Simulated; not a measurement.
## Li2Sc (built on the sites of a database entry of ScCu2): phonon inputs changed

Which inputs matter for the phonons of Li2Sc (built on the sites of a database entry of ScCu2), and which break the run?

Method: DFT PBEsol, scalar-relativistic, plane waves, PAW.

Most raw output is cut from this account.

The structure was built from a prototype and need not be the compound's stable phase.

## Step 1: The structure

It takes space group I4/mmm (No. 139, tetragonal). The conventional cell has a = 3.408 Å, b = 3.408 Å, c = 10.284 Å, α = 90.00°, β = 90.00°, γ = 90.00°. Sc has 10 Li at 3.06 to 3.25 Å and 4 Sc at 3.41 Å nearest. Li has 4 Li at 2.77 Å and 5 Sc at 3.06 to 3.25 Å nearest. Farther neighbours are not listed.

## Step 2: Linear response at the zone centre

The cell comes from relaxations at this level that are not shown. The zone centre comes first: it holds the modes that light can see, as far as symmetry allows. No field response is asked, since the mesh shows no gap.

Contents of input.yaml:

```yaml
crystal:
  lattice:
    - [-1.704116303, 1.704116303, 5.1417769787]
    - [1.704116303, -1.704116303, 5.1417769787]
    - [1.704116303, 1.704116303, -5.1417769787]
  atoms:
    - { symbol: Sc, position: [0.0, 0.0, 0.0] }
    - { symbol: Li, position: [0.6838919087, 0.6838919087, 0.0] }
    - { symbol: Li, position: [0.3161080913, 0.3161080913, 0.0] }
kpoints:
  mp_grid: { grid: [20, 20, 20] }
hamiltonian:
  xc: pbesol
scf:
  occupations: { method: methfessel_paxton, width: 0.2 }
output:
  eigenvalues: true
phonons:
  method: dfpt
```

Command:

```sh
dft run input.yaml --threads 8 --pin off --max-ram 14336MiB --backend cpu --events-out ev --progress --plain --runs-dir out
```

It took 2.4 min on 8 threads of Arm Neoverse N1, shared host; peak memory 3.1 GiB; 17 min of CPU time.

This step gave:

- volume per atom: 19.91 Å³
- gap on the k-mesh: 0 eV
- sum-rule residual before enforcement: 1.18e-4 eV/Å²
- point group: 4/mmm
- highest optical mode at the zone centre (no LO-TO term): 373.6 cm⁻¹
- lowest optical zone-centre mode: 234.2 cm⁻¹

Patterns of degenerate modes are one choice out of their space. Modes at Γ, with each element's share of the kinetic energy:

| mode | frequency (cm⁻¹) | symmetry | Sc % | Li % |
| --- | --- | --- | --- | --- |
| 1 | 0.0 | acoustic | 76 | 24 |
| 2 | 0.0 | acoustic | 76 | 24 |
| 3 | 0.0 | acoustic | 76 | 24 |
| 4 | 234.2 | Eu | 24 | 76 |
| 5 | 234.2 | Eu | 24 | 76 |
| 6 | 242.3 | A2u | 24 | 76 |
| 7 | 327.2 | A1g | 0 | 100 |
| 8 | 373.6 | Eg | 0 | 100 |
| 9 | 373.6 | Eg | 0 | 100 |

Displacements in mode 4 (234.2 cm⁻¹), the largest set to 1:
```
Sc1  0.00 -0.31  0.00
Li2  0.00  1.00  0.00
Li3  0.00  1.00  0.00
```

Displacements in mode 6 (242.3 cm⁻¹), the largest set to 1:
```
Sc1  0.00  0.00 -0.31
Li2  0.00  0.00  1.00
Li3  0.00  0.00  1.00
```

Before it was imposed, the acoustic sum rule was missed by 1.2e-4 eV/Å². Small misses are needed for a sound result but don't prove that mesh and cutoff are converged. The lowest optical mode is real, 234 cm⁻¹.

## Step 3: Response at finite wavevector

Stability and thermal properties need the whole zone. Linear response on a 2×2×2 q mesh gives force constants as far as a supercell of that size would.

Changes to input.yaml since step 2:

```diff
@@ -19 +19,10 @@
   method: dfpt
+  qmesh: [2, 2, 2]
+  temperatures: { t_max: 1000, t_step: 50 }
+  qpath:
+    path:
+      - [[0.0, 0.0, 0.0], [0.0, 0.0, 0.5], [0.25, 0.25, 0.25], [0.0, 0.5, 0.0], [0.0, 0.0, 0.0], [0.5, 0.5, -0.5], [0.27746073, 0.72253927, -0.27746073]]
+      - [[-0.27746073, 0.27746073, 0.27746073], [0.0, 0.0, 0.0]]
+      - [[0.0, 0.0, 0.5], [-0.05492145, 0.05492145, 0.5]]
+      - [[0.5, 0.5, -0.05492145], [0.5, 0.5, -0.5]]
+    npoints: 10
```

Wall time 12 min (8 threads); peak memory 4.1 GiB.

This step gave:

```
sum-rule residual before enforcement                       : 1.31e-4 eV/Å²
lowest frequency on the path                               : 0 cm⁻¹
highest frequency on the path or at a solved wavevector    : 385.6 cm⁻¹
mean frequency                                             : 234.8 cm⁻¹
Debye temperature (second moment)                          : 479 K
logarithmic mean frequency                                 : 204.7 cm⁻¹
lowest mode on the q mesh (acoustic modes at Γ apart)      : 83.41 cm⁻¹
zero-point energy per atom                                 : 43.67 meV
heat capacity at 300 K                                     : 22.10 J/(mol atoms K)
vibrational entropy at 300 K                               : 26.91 J/(mol atoms K)
edges of the widest gap between branches, on path and mesh : 163.4, 213.9 cm⁻¹
```

Frequencies (cm⁻¹) solved at each irreducible wavevector; negative means imaginary. Frequencies by wavevector, by row:

| q in reciprocal lattice units | star | mode 1 | mode 2 | mode 3 | mode 4 | mode 5 | mode 6 | mode 7 | mode 8 | mode 9 |
| --- | --- | --- | --- | --- | --- | --- | --- | --- | --- | --- |
| 0 0 0 | 1 | 0 | 0 | 0 | 234.2 | 234.2 | 242.3 | 327.2 | 373.6 | 373.6 |
| 0 0 -0.5 | 2 | 111.5 | 112.4 | 163.4 | 214.7 | 246 | 301 | 330.9 | 363 | 367.6 |
| 0 -0.5 0 | 4 | 85.2 | 97.2 | 119.5 | 233.8 | 237.7 | 305.1 | 313.2 | 357 | 362.9 |
| -0.5 -0.5 -0.5 | 1 | 83.4 | 83.4 | 103.8 | 213.9 | 213.9 | 251.7 | 362.5 | 385.6 | 385.6 |

Symmetry leaves 4 wavevectors to solve. The lowest mode among them, the acoustic zeros apart, lies at q = (-0.5, -0.5, -0.5) and is real, 83.4 cm⁻¹.

## Step 4: Test: the unrelaxed cell

The change under test: the unrelaxed cell. Away from rest the second derivatives are not those of a minimum. Against the base run the input also has a cap on SCF iterations.

input.yaml, the sections that differ from step 3:

```yaml
crystal:
  lattice:
    - [-1.61901, 1.61901, 4.11482]
    - [1.61901, -1.61901, 4.11482]
    - [1.61901, 1.61901, -4.11482]
  atoms:
    - { symbol: Sc, position: [0.0, 0.0, 0.0] }
    - { symbol: Li, position: [0.67384456, 0.67384456, 0.0] }
    - { symbol: Li, position: [0.32615544, 0.32615544, 0.0] }
scf:
  occupations: { method: methfessel_paxton, width: 0.2 }
  max_iter: 100
# kpoints, hamiltonian, output, phonons: as in step 3
```

Elapsed: 6.3 min, on 8 threads; peak memory 3.1 GiB; 48 min of CPU time.

The run finished. A setting was moved off its sound value on purpose, so it serves as a test and not as the result.

The fault put into the input: phonons at the unrelaxed input cell.

## Step 5: Test: Methfessel-Paxton smearing 0.05 eV

The change under test: Methfessel-Paxton smearing 0.05 eV. Smearing changes how the states near the Fermi level or the gap screen a displacement.

input.yaml, the sections that differ from step 4:

```yaml
crystal:
  lattice:
    - [-1.704116303, 1.704116303, 5.1417769787]
    - [1.704116303, -1.704116303, 5.1417769787]
    - [1.704116303, 1.704116303, -5.1417769787]
  atoms:
    - { symbol: Sc, position: [0.0, 0.0, 0.0] }
    - { symbol: Li, position: [0.6838919087, 0.6838919087, 0.0] }
    - { symbol: Li, position: [0.3161080913, 0.3161080913, 0.0] }
scf:
  occupations: { method: methfessel_paxton, width: 0.05 }
# kpoints, hamiltonian, output, phonons: as in step 4
```

Elapsed: 11 min, on 8 threads; peak memory 4 GiB; 82 min of CPU time.

This step gave:

- sum-rule residual before enforcement: 6.52e-5 eV/Å²
- highest frequency on the path or at a solved wavevector: 385.9 cm⁻¹
- mean frequency: 234.6 cm⁻¹
- logarithmic mean frequency: 204 cm⁻¹
- highest optical mode at the zone centre (no LO-TO term): 373.9 cm⁻¹
- lowest optical zone-centre mode: 235.1 cm⁻¹
- lowest mode on the q mesh (acoustic modes at Γ apart): 80.51 cm⁻¹
- zero-point energy per atom: 43.62 meV
- vibrational entropy at 300 K: 26.99 J/(mol atoms K)
- edges of the widest gap between branches, on path and mesh: 161, 214.3 cm⁻¹

Frequencies (cm⁻¹) solved at each irreducible wavevector; negative means imaginary. Frequencies by wavevector, by row:

| q in reciprocal lattice units | star | mode 1 | mode 2 | mode 3 | mode 4 | mode 5 | mode 6 | mode 7 | mode 8 | mode 9 |
| --- | --- | --- | --- | --- | --- | --- | --- | --- | --- | --- |
| 0 0 0 | 1 | 0 | 0 | 0 | 235.1 | 235.1 | 240.8 | 327.9 | 373.9 | 373.9 |
| 0 0 -0.5 | 2 | 108.3 | 111.7 | 161 | 215 | 246.3 | 301.3 | 330.9 | 361.7 | 365.6 |
| 0 -0.5 0 | 4 | 80.5 | 97 | 119.6 | 233.9 | 238.4 | 305.9 | 313.7 | 358.1 | 363 |
| -0.5 -0.5 -0.5 | 1 | 83.4 | 83.4 | 103.8 | 214.5 | 214.5 | 252.6 | 362.5 | 385.9 | 385.9 |

Patterns of degenerate modes are one choice out of their space. The modes at Γ (shares of kinetic energy by element, %):

| mode | frequency (cm⁻¹) | symmetry | Sc % | Li % |
| --- | --- | --- | --- | --- |
| 1 | 0.0 | acoustic | 76 | 24 |
| 2 | 0.0 | acoustic | 76 | 24 |
| 3 | 0.0 | acoustic | 76 | 24 |
| 4 | 235.1 | Eu | 24 | 76 |
| 5 | 235.1 | Eu | 24 | 76 |
| 6 | 240.8 | A2u | 24 | 76 |
| 7 | 327.9 | A1g | 0 | 100 |
| 8 | 373.9 | Eg | 0 | 100 |
| 9 | 373.9 | Eg | 0 | 100 |

With Methfessel-Paxton smearing 0.05 eV the modes on the same q mesh, paired by rank, move by up to 4.7 cm⁻¹.

## Step 6: Summary of results

| Item | Value |
| --- | --- |
| highest optical mode at the zone centre (no LO-TO term), base | 374 cm⁻¹ |
| lowest optical zone-centre mode, base | 234 cm⁻¹ |
| highest optical mode at the zone centre (no LO-TO term), Methfessel-Paxton smearing 0.05 eV | 374 cm⁻¹ |
| lowest optical zone-centre mode, Methfessel-Paxton smearing 0.05 eV | 235 cm⁻¹ |

Of the tests that ran, the largest move (174.7 cm⁻¹) comes with the unrelaxed cell. With the unrelaxed cell the modes on the same q mesh, paired by rank, move by up to 174.7 cm⁻¹, and the result is not to be trusted. With Methfessel-Paxton smearing 0.05 eV the modes on the same q mesh, paired by rank, move by up to 4.7 cm⁻¹. The q mesh stands for a supercell only 6.8 Å across, so branches between the solved wavevectors are rough. With no gap, or one that is small against the smearing, the frequencies hang on the k mesh and the smearing, most of all near Kohn anomalies. The phonon runs are without spin polarisation, although the cell has an odd electron count. The starting cell was built on a prototype and not taken from a measurement, so the phase need not exist. These are harmonic frequencies at zero temperature: anharmonic shifts, linewidths and thermal expansion are left out.

[Logs are printed without paths, hosts, clocks, repeated set-up lines and the standing remarks that a program may print on its own settings, such as how far it seeks lower states.]

[Hosts, paths, dates, database ids (printed as entryN), source tags and the programs' standing remarks are cut or masked in the printed files.]
